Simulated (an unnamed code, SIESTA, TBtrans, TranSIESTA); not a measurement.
# Green-function transport: In chain with one bond drawn out by 0.5 Å, part 3 of 4

Which level of theory is enough for the transmission of In chain with one bond drawn out by 0.5 Å? The current runs along the third cell vector; the first and last atoms are layers of the leads.

SIESTA 5.4.2, TranSIESTA 5.4.2, TBtrans 5.4.2 and the unnamed code; PBE, numerical atomic orbitals (DZP), PseudoDojo norm-conserving files converted to PSML; other levels are named step by step (the session's first sound run).

So far, transmission at the Fermi level: step 4 (transmission at zero bias, case PBE, DZP) 2.64; step 5 (unnamed code, PBE, case plane waves) 2.76. Also open channels of the lead: step 4 3.00.

**6. The junction at zero bias, case basis SZP**

This step: PBE, numerical atomic orbitals (SZP), PseudoDojo norm-conserving files converted to PSML; open system by non-equilibrium Green functions (TranSIESTA 5.4.2).

Changed here: basis SZP. A smaller basis is cheaper as a rule and a larger one more complete; the conductance shows what that is worth. The electrode was run again at this level first.

The input, DEV.fdf:

```
SystemLabel DEV
NumberOfAtoms 10
NumberOfSpecies 1
%block ChemicalSpeciesLabel
  1 49 In
%endblock ChemicalSpeciesLabel
LatticeConstant 1.0 Ang
%block LatticeVectors
  9.000000 0.000000 0.000000
  0.000000 9.000000 0.000000
  0.000000 0.000000 30.000000
%endblock LatticeVectors
AtomicCoordinatesFormat Ang
%block AtomicCoordinatesAndAtomicSpecies
  4.500000 4.500000 1.475000 1
  4.500000 4.500000 4.425000 1
  4.500000 4.500000 7.375000 1
  4.500000 4.500000 10.325000 1
  4.500000 4.500000 13.275000 1
  4.500000 4.500000 16.725000 1
  4.500000 4.500000 19.675000 1
  4.500000 4.500000 22.625000 1
  4.500000 4.500000 25.575000 1
  4.500000 4.500000 28.525000 1
%endblock AtomicCoordinatesAndAtomicSpecies
XC.Functional GGA
XC.Authors PBE
PAO.BasisSize SZP
PAO.EnergyShift 0.01 Ry
PAO.SplitNorm 0.15
Mesh.Cutoff 250 Ry
ElectronicTemperature 300 K
Spin non-polarized
MaxSCFIterations 200
SCF.MustConverge true
SCF.DM.Tolerance 0.002
SCF.H.Tolerance 0.03 eV
TS.SCF.DM.Tolerance 0.0001
TS.SCF.H.Tolerance 2.205e-04 Ry
SCF.Mixer.Method Pulay
SCF.Mixer.Weight 0.1
SCF.Mixer.History 10
WriteMullikenPop 1
%block kgrid.MonkhorstPack
  1 0 0 0.0
  0 1 0 0.0
  0 0 5 0.0
%endblock kgrid.MonkhorstPack
%block TS.Elecs
  Left
  Right
%endblock TS.Elecs
%block TS.Elec.Left
  HS ELEC.TSHS
  DM-init bulk
  chemical-potential Left
  semi-inf-direction -A3
  electrode-position 1
  bulk true
  Eta 0.0001 eV
  Out-of-core true
  tbt.Out-of-core false
%endblock TS.Elec.Left
%block TS.Elec.Right
  HS ELEC.TSHS
  DM-init bulk
  chemical-potential Right
  semi-inf-direction +A3
  electrode-position end -1
  bulk true
  Eta 0.0001 eV
  Out-of-core true
  tbt.Out-of-core false
%endblock TS.Elec.Right
%block TS.ChemPots
  Left
  Right
%endblock TS.ChemPots
%block TS.ChemPot.Left
  mu V/2
  contour.eq
    begin
      C-Left
      T-Left
    end
%endblock TS.ChemPot.Left
%block TS.Contour.C-Left
  part circle
  from -40.0 eV + V/2 to -10 kT + V/2
  points 25
  method g-legendre
%endblock TS.Contour.C-Left
%block TS.Contour.T-Left
  part tail
  from prev to inf
  points 10
  method g-fermi
%endblock TS.Contour.T-Left
%block TS.ChemPot.Right
  mu -V/2
  contour.eq
    begin
      C-Right
      T-Right
    end
%endblock TS.ChemPot.Right
%block TS.Contour.C-Right
  part circle
  from -40.0 eV - V/2 to -10 kT - V/2
  points 25
  method g-legendre
%endblock TS.Contour.C-Right
%block TS.Contour.T-Right
  part tail
  from prev to inf
  points 10
  method g-fermi
%endblock TS.Contour.T-Right
TS.Elecs.Neglect.Principal true
TS.Contours.Eq.Pole 2.5 eV
%block TS.Contours.nEq
  neq
%endblock TS.Contours.nEq
%block TS.Contour.nEq.neq
  part line
  from -|V|/2 - 5 kT to |V|/2 + 5 kT
  delta 0.02 eV
  method mid-rule
%endblock TS.Contour.nEq.neq
SaveElectrostaticPotential true
DM.UseSaveDM true
SolutionMethod transiesta
TS.Voltage 0 eV
TS.SCF.dQ.Converge false
TS.Contours.nEq.Eta 0.005 eV
```

Command:

```console
OMP_NUM_THREADS=1 mpirun -n 2 siesta DEV.fdf > szp.scf0.out
```

Output:

```text
[...]
initatomlists: Number of atoms, orbitals, and projectors:     10   140   180
siesta: k-grid: Number of k-points = 3
ts: Voltage                                         =    0.0000 Volts
Attempting to read DM, EDM from TSDE file... Failed...
Attempting to read DM from file... Failed...
InitMesh: MESH = 90 x 90 x 288 = 2332800
[...]
iscf     Eharris(eV)        E_KS(eV)     FreeEng(eV)     dDmax    Ef(eV) dHmax(eV)
[...]
ts-scf:   10   -22484.665401   -22484.720966   -22484.720966  0.001758 -3.455795  0.002218
[...]
ts-q:    51.333    38.363     0.653    38.363     0.653  0.257E-02
ts-scf:   13   -22484.722140   -22484.721363   -22484.721363  0.000027 -3.455795  0.000134
[...]
SCF Convergence by DM+H criterion
max |DM_out - DM_in|         :     0.0000273883
max |H_out - H_in|      (eV) :     0.0001343544
     Q(TS) - Q(dev)          :     0.0025709015
SCF cycle converged after 13 iterations
Total charge                  [Q]  :    130.00257
Excess charge                [dQ]  :  2.57090E-03
siesta:         Total =  -18057.133270
siesta:         Fermi =      -3.455795
dhscf: Vacuum level (max, mean) =    0.006289   -0.058491 eV
Job completed
```

The open region is not held to a fixed charge; it ends 0.0026 electron over neutrality, which is small.

**7. Transmission at zero bias, case basis SZP**

This step: PBE, numerical atomic orbitals (SZP), PseudoDojo norm-conserving files converted to PSML; open system by non-equilibrium Green functions (TBtrans 5.4.2).

The input, TBT.fdf:

```
TS.Voltage 0 eV
%block TBT.k
  1 0 0 0.0
  0 1 0 0.0
  0 0 1 0.0
%endblock TBT.k
%block TBT.Contour.line
  from -2.0125 eV to 2.0125 eV
  delta 0.025 eV
  method mid-rule
%endblock TBT.Contour.line
TBT.T.Bulk true
TBT.DOS.Gf true
TBT.T.Eig 3
TBT.Elecs.Eta 0.0001 eV
TBT.DOS.A true
TBT.Current.Orb true
%include DEV.fdf
```

Command:

```console
OMP_NUM_THREADS=1 mpirun -n 2 tbtrans TBT.fdf > szp.tbt0.out
```

Output:

```text
[set-up: chosen lines alone; mixer, timer, moment and ruler lines and repeats of a warning are left out throughout]
                           *  WELCOME TO TBtrans  *
reinit: Reading from file TBT.fdf
reinit: System Label: DEV
tbt: Number of transport k-points = 1
tbt: Electronic temperature (reference)             =  300.0000 K
tbt: No applied bias
tbt:           >> Electrodes <<
tbt: >> Left
tbt:   Chemical shift                               =    0.000000 eV
tbt:   Electronic temperature                       =  300.000000 K
[...]
tbt:   Chemical shift                               =    0.000000 eV
tbt:   Electronic temperature                       =  300.000000 K
tbt:   Electrode self-energy imaginary Eta          =  0.1000E-03 eV
ts:              >> TBtrans contour <<
 Left principal cell is perfect!
 Right principal cell is perfect!
Region (4): [A]-device
  [ 4 -- 7 ]
  [ 1 -- 3 ]
  [ 4 -- 5 ]
  [ 8 -- 10 ]
  [ 6 -- 7 ]
Region (3): [TRI] device region
tbt: Estimated file size of DEV.TBT.nc: 1.650 MB
[...]
Currents (ensure entire Fermi function window):
Left -> Right, V [V] / I [A]:  0.00000     V /  0.00000     A
Left -> Right, V [V] / P [W]:  0.00000     V /  0.00000     W
```

One spin; set to 0 where a lead has no channel. The transmission by energy, zero at the Fermi level:

| energy (eV) | transmission |
| --- | --- |
| -2.000 | 0.419 |
| -1.900 | 0 |
| -1.800 | 0 |
| -1.700 | 0 |
| -1.600 | 0 |
| -1.500 | 0 |
| -1.400 | 0 |
| -1.300 | 0 |
| -1.200 | 0.919 |
| -1.100 | 0.937 |
| -1.000 | 0.938 |
| -0.900 | 0.938 |
| -0.800 | 0.937 |
| -0.700 | 0.936 |
| -0.600 | 0.936 |
| -0.500 | 0.935 |
| -0.400 | 0.935 |
| -0.300 | 0.936 |
| -0.200 | 0.936 |
| -0.100 | 2.63 |
| -0.050 | 2.65 |
| 0.000 | 2.64 |
| 0.100 | 2.60 |
| 0.200 | 2.56 |
| 0.300 | 2.53 |
| 0.400 | 2.50 |
| 0.500 | 2.48 |
| 0.600 | 2.47 |
| 0.700 | 2.46 |
| 0.800 | 2.46 |
| 0.900 | 2.46 |
| 1.000 | 2.46 |
| 1.100 | 2.47 |
| 1.200 | 2.47 |
| 1.300 | 2.48 |
| 1.400 | 2.49 |
| 1.500 | 2.50 |
| 1.600 | 2.50 |
| 1.700 | 2.51 |
| 1.800 | 2.51 |
| 1.900 | 2.51 |
| 2.000 | 2.51 |

The conductance is 2.63 G0, within 0.5 % of that of the case PBE, DZP. The largest eigenchannels at the Fermi level pass 0.94, 0.85 and 0.85.

**8. The junction at zero bias, case basis TZP, energy shift 0.002 Ry**

This step: PBE, numerical atomic orbitals (TZP), PseudoDojo norm-conserving files converted to PSML; open system by non-equilibrium Green functions (TranSIESTA 5.4.2).

Changed here: basis TZP, energy shift 0.002 Ry. A smaller basis is cheaper as a rule and a larger one more complete; the conductance shows what that is worth. The electrode was run again at this level first.

Edit DEV.fdf of step 6 so:

```diff
@@ -27,4 +27,4 @@
 XC.Authors PBE
-PAO.BasisSize SZP
-PAO.EnergyShift 0.01 Ry
+PAO.BasisSize TZP
+PAO.EnergyShift 0.002 Ry
 PAO.SplitNorm 0.15
```

Command:

```console
OMP_NUM_THREADS=1 mpirun -n 2 siesta DEV.fdf > long.scf0.out
```

Output:

```text
[...]
initatomlists: Number of atoms, orbitals, and projectors:     10   220   180
siesta: k-grid: Number of k-points = 3
ts: Voltage                                         =    0.0000 Volts
Attempting to read DM, EDM from TSDE file... Failed...
Attempting to read DM from file... Failed...
InitMesh: MESH = 90 x 90 x 288 = 2332800
[...]
iscf     Eharris(eV)        E_KS(eV)     FreeEng(eV)     dDmax    Ef(eV) dHmax(eV)
[...]
ts-scf:   10   -22467.650417   -22467.484010   -22467.484010  0.007282 -3.613853  0.039358
[...]
ts-q:    51.243    38.255     0.753    38.255     0.753  0.362E-02
ts-scf:   13   -22467.554397   -22467.552824   -22467.552824  0.000076 -3.613853  0.001339
[...]
SCF Convergence by DM+H criterion
max |DM_out - DM_in|         :     0.0000758424
max |H_out - H_in|      (eV) :     0.0013394378
     Q(TS) - Q(dev)          :     0.0036178081
SCF cycle converged after 13 iterations
Total charge                  [Q]  :    130.00362
Excess charge                [dQ]  :  3.61781E-03
siesta:         Total =  -18067.503213
siesta:         Fermi =      -3.613853
dhscf: Vacuum level (max, mean) =   -0.093867   -0.139756 eV
Job completed
```

The open region is not held to a fixed charge; it ends 0.0036 electron over neutrality, which is small.

**9. Transmission at zero bias, case basis TZP, energy shift 0.002 Ry**

This step: PBE, numerical atomic orbitals (TZP), PseudoDojo norm-conserving files converted to PSML; open system by non-equilibrium Green functions (TBtrans 5.4.2).

TBT.fdf is that of step 7.

Command:

```console
OMP_NUM_THREADS=1 mpirun -n 2 tbtrans TBT.fdf > long.tbt0.out
```

Output:

```text
[set-up: chosen lines alone; mixer, timer, moment and ruler lines and repeats of a warning are left out throughout]
                           *  WELCOME TO TBtrans  *
reinit: Reading from file TBT.fdf
reinit: System Label: DEV
tbt: Number of transport k-points = 1
tbt: Electronic temperature (reference)             =  300.0000 K
tbt: No applied bias
tbt:           >> Electrodes <<
tbt: >> Left
tbt:   Chemical shift                               =    0.000000 eV
tbt:   Electronic temperature                       =  300.000000 K
[...]
Overlap          :  S(64,1208)|@R=2 =   0.00
 Right principal cell is extending out with 64 elements:
    Atom 1 connects with atom 3
    Orbital 20 connects with orbital 64
    Hamiltonian value: |H(20,1846)|@R=-2 =  0.326E-03 eV
    Overlap          :  S(20,1846)|@R=-2 =   0.00
Region (4): [A]-device
  [ 4 -- 7 ]
  [ 1 -- 3 ]
  [ 4 -- 7 ]
  [ 8 -- 10 ]
  [ 4 -- 7 ]
Region (2): [TRI] device region
tbt: Estimated file size of DEV.TBT.nc: 8.143 MB
[...]
Currents (ensure entire Fermi function window):
Left -> Right, V [V] / I [A]:  0.00000     V /  0.00000     A
Left -> Right, V [V] / P [W]:  0.00000     V /  0.00000     W
```

One spin; set to 0 where a lead has no channel. The transmission by energy, zero at the Fermi level:

energy (eV), transmission and a bar:
```
   -2.000       0.24 ###
   -1.900       0.00 
   -1.800       0.00 
   -1.700       0.00 
   -1.600       0.00 
   -1.500       0.00 
   -1.400       0.00 
   -1.300       0.00 
   -1.200       0.92 ##########
   -1.100       0.93 ###########
   -1.000       0.93 ###########
   -0.900       0.93 ###########
   -0.800       0.93 ###########
   -0.700       0.93 ###########
   -0.600       0.93 ###########
   -0.500       0.93 ###########
   -0.400       0.93 ###########
   -0.300       0.93 ###########
   -0.200       0.93 ###########
   -0.100       2.61 ##############################
   -0.050       2.64 ##############################
    0.000       2.63 ##############################
    0.100       2.61 ##############################
    0.200       2.58 #############################
    0.300       2.56 #############################
    0.400       2.55 #############################
    0.500       2.54 #############################
    0.600       2.53 #############################
    0.700       2.52 #############################
    0.800       2.52 #############################
    0.900       2.52 #############################
    1.000       2.52 #############################
    1.100       2.52 #############################
    1.200       2.53 #############################
    1.300       2.53 #############################
    1.400       2.53 #############################
    1.500       2.53 #############################
    1.600       2.53 #############################
    1.700       2.53 #############################
    1.800       2.52 #############################
    1.900       2.52 #############################
    2.000       2.51 #############################
```

The conductance is 2.62 G0, within 0.5 % of that of the case PBE, DZP. The largest eigenchannels at the Fermi level pass 0.93, 0.85 and 0.85.

**10. The junction at zero bias, case basis DZ**

This step: PBE, numerical atomic orbitals (DZ), PseudoDojo norm-conserving files converted to PSML; open system by non-equilibrium Green functions (TranSIESTA 5.4.2).

Changed here: basis DZ. A smaller basis is cheaper as a rule and a larger one more complete; the conductance shows what that is worth. The electrode was run again at this level first.

Edit DEV.fdf of step 8 so:

```diff
@@ -27,4 +27,4 @@
 XC.Authors PBE
-PAO.BasisSize TZP
-PAO.EnergyShift 0.002 Ry
+PAO.BasisSize DZ
+PAO.EnergyShift 0.01 Ry
 PAO.SplitNorm 0.15
```

Command:

```console
OMP_NUM_THREADS=1 mpirun -n 2 siesta DEV.fdf > dz.scf0.out
```

Output:

```text
[...]
initatomlists: Number of atoms, orbitals, and projectors:     10   130   180
siesta: k-grid: Number of k-points = 3
ts: Voltage                                         =    0.0000 Volts
Attempting to read DM, EDM from TSDE file... Failed...
Attempting to read DM from file... Failed...
InitMesh: MESH = 90 x 90 x 288 = 2332800
[...]
iscf     Eharris(eV)        E_KS(eV)     FreeEng(eV)     dDmax    Ef(eV) dHmax(eV)
[...]
ts-scf:    9   -22534.009034   -22534.021586   -22534.021586  0.000581 -3.109834  0.004570
[...]
ts-q:    51.263    38.263     0.740    38.263     0.740  0.627E-02
ts-scf:   12   -22534.022186   -22534.023045   -22534.023045  0.000079 -3.109834  0.001144
[...]
SCF Convergence by DM+H criterion
max |DM_out - DM_in|         :     0.0000789648
max |H_out - H_in|      (eV) :     0.0011437692
     Q(TS) - Q(dev)          :     0.0062749032
SCF cycle converged after 12 iterations
Total charge                  [Q]  :    130.00627
Excess charge                [dQ]  :  6.27490E-03
siesta:         Total =  -18052.415762
siesta:         Fermi =      -3.109834
dhscf: Vacuum level (max, mean) =   -0.040247   -0.096398 eV
Job completed
```

The open region is not held to a fixed charge; it ends 0.0063 electron over neutrality, which is small.

**11. T(E) at 0 V, case basis DZ**

This step: PBE, numerical atomic orbitals (DZ), PseudoDojo norm-conserving files converted to PSML; open system by non-equilibrium Green functions (TBtrans 5.4.2).

TBT.fdf is that of step 9.

Command:

```console
OMP_NUM_THREADS=1 mpirun -n 2 tbtrans TBT.fdf > dz.tbt0.out
```

Output:

```text
[set-up: chosen lines alone; mixer, timer, moment and ruler lines and repeats of a warning are left out throughout]
                           *  WELCOME TO TBtrans  *
reinit: Reading from file TBT.fdf
reinit: System Label: DEV
tbt: Number of transport k-points = 1
tbt: Electronic temperature (reference)             =  300.0000 K
tbt: No applied bias
tbt:           >> Electrodes <<
tbt: >> Left
tbt:   Chemical shift                               =    0.000000 eV
tbt:   Electronic temperature                       =  300.000000 K
[...]
tbt:   Chemical shift                               =    0.000000 eV
tbt:   Electronic temperature                       =  300.000000 K
tbt:   Electrode self-energy imaginary Eta          =  0.1000E-03 eV
ts:              >> TBtrans contour <<
 Left principal cell is perfect!
 Right principal cell is perfect!
Region (4): [A]-device
  [ 4 -- 7 ]
  [ 1 -- 3 ]
  [ 4 -- 5 ]
  [ 8 -- 10 ]
  [ 6 -- 7 ]
Region (3): [TRI] device region
tbt: Estimated file size of DEV.TBT.nc: 1.420 MB
[...]
Currents (ensure entire Fermi function window):
Left -> Right, V [V] / I [A]:  0.00000     V /  0.00000     A
Left -> Right, V [V] / P [W]:  0.00000     V /  0.00000     W
```

One spin; set to 0 where a lead has no channel. Transmission against energy, zero at the Fermi level:

| energy (eV) | transmission |
| --- | --- |
| -2.000 | 0.769 |
| -1.800 | 0.694 |
| -1.600 | 0 |
| -1.400 | 0 |
| -1.200 | 0.905 |
| -1.000 | 0.930 |
| -0.800 | 0.926 |
| -0.600 | 0.924 |
| -0.400 | 0.923 |
| -0.200 | 0.924 |
| -0.025 | 2.63 |
| 0.000 | 2.63 |
| 0.200 | 2.60 |
| 0.400 | 2.57 |
| 0.600 | 2.55 |
| 0.800 | 2.54 |
| 1.000 | 2.54 |
| 1.200 | 2.54 |
| 1.400 | 2.54 |
| 1.600 | 2.53 |
| 1.800 | 2.51 |
| 2.000 | 2.49 |

The conductance is 2.62 G0, within 0.5 % of that of the case PBE, DZP. The largest eigenchannels at the Fermi level pass 0.92, 0.85 and 0.85.

**12. Self-consistent junction, 0 V, case periodic cell**

This step: PBE, numerical atomic orbitals (DZP), PseudoDojo norm-conserving files converted to PSML; periodic run of the junction (SIESTA 5.4.2).

Changed here: periodic cell. A periodic run needs no contour and no self-energies in its cycle; at zero bias it agrees with the open one where the leads screen well.

Edit DEV.fdf of step 10 so:

```diff
@@ -27,3 +27,3 @@
 XC.Authors PBE
-PAO.BasisSize DZ
+PAO.BasisSize DZP
 PAO.EnergyShift 0.01 Ry
@@ -35,6 +35,4 @@
 SCF.MustConverge true
-SCF.DM.Tolerance 0.002
-SCF.H.Tolerance 0.03 eV
-TS.SCF.DM.Tolerance 0.0001
-TS.SCF.H.Tolerance 2.205e-04 Ry
+SCF.DM.Tolerance 0.0001
+SCF.H.Tolerance 0.001 eV
 SCF.Mixer.Method Pulay
@@ -131,5 +129,3 @@
 DM.UseSaveDM true
-SolutionMethod transiesta
-TS.Voltage 0 eV
-TS.SCF.dQ.Converge false
-TS.Contours.nEq.Eta 0.005 eV
+SolutionMethod diagon
+TS.HS.Save true
```

Command:

```console
OMP_NUM_THREADS=1 mpirun -n 2 siesta DEV.fdf > periodic.scf0.out
```

Output:

```text
[...]
initatomlists: Number of atoms, orbitals, and projectors:     10   180   180
siesta: k-grid: Number of k-points = 3
Attempting to read DM from file... Failed...
InitMesh: MESH = 90 x 90 x 288 = 2332800
[...]
iscf     Eharris(eV)        E_KS(eV)     FreeEng(eV)     dDmax    Ef(eV) dHmax(eV)
[...]
scf:   14   -18058.752905   -18058.753349   -18058.824319  0.000382 -3.206619  0.086884
   scf:   15   -18058.751088   -18058.753287   -18058.824493  0.002370 -3.207158  0.075104
   scf:   16   -18058.753946   -18058.753831   -18058.824957  0.001042 -3.206606  0.002232
   scf:   17   -18058.753832   -18058.753832   -18058.824957  0.000048 -3.206565  0.000901
[...]
SCF Convergence by DM+H criterion
max |DM_out - DM_in|         :     0.0000484994
max |H_out - H_in|      (eV) :     0.0009006403
SCF cycle converged after 17 iterations
siesta:         Total =  -18058.753832
siesta:         Fermi =      -3.206565
dhscf: Vacuum level (max, mean) =    0.118933    0.060421 eV
Job completed
```

Counted from each run's Fermi level, the end layer's on-site energies lie 0.0057 eV from those of the bulk electrode, a small step on average.

[end of part 3 of 4]

[Logs are printed without paths, hosts, clocks, repeated set-up lines and the standing remarks that a program may print on its own settings, such as how far it seeks lower states.]

[Hosts, paths, dates, database ids (printed as entryN), source tags and the programs' standing remarks are cut or masked in the printed files.]

[The hand estimate by Mott's formula is printed only where it lies within 25 % of the full integral.]
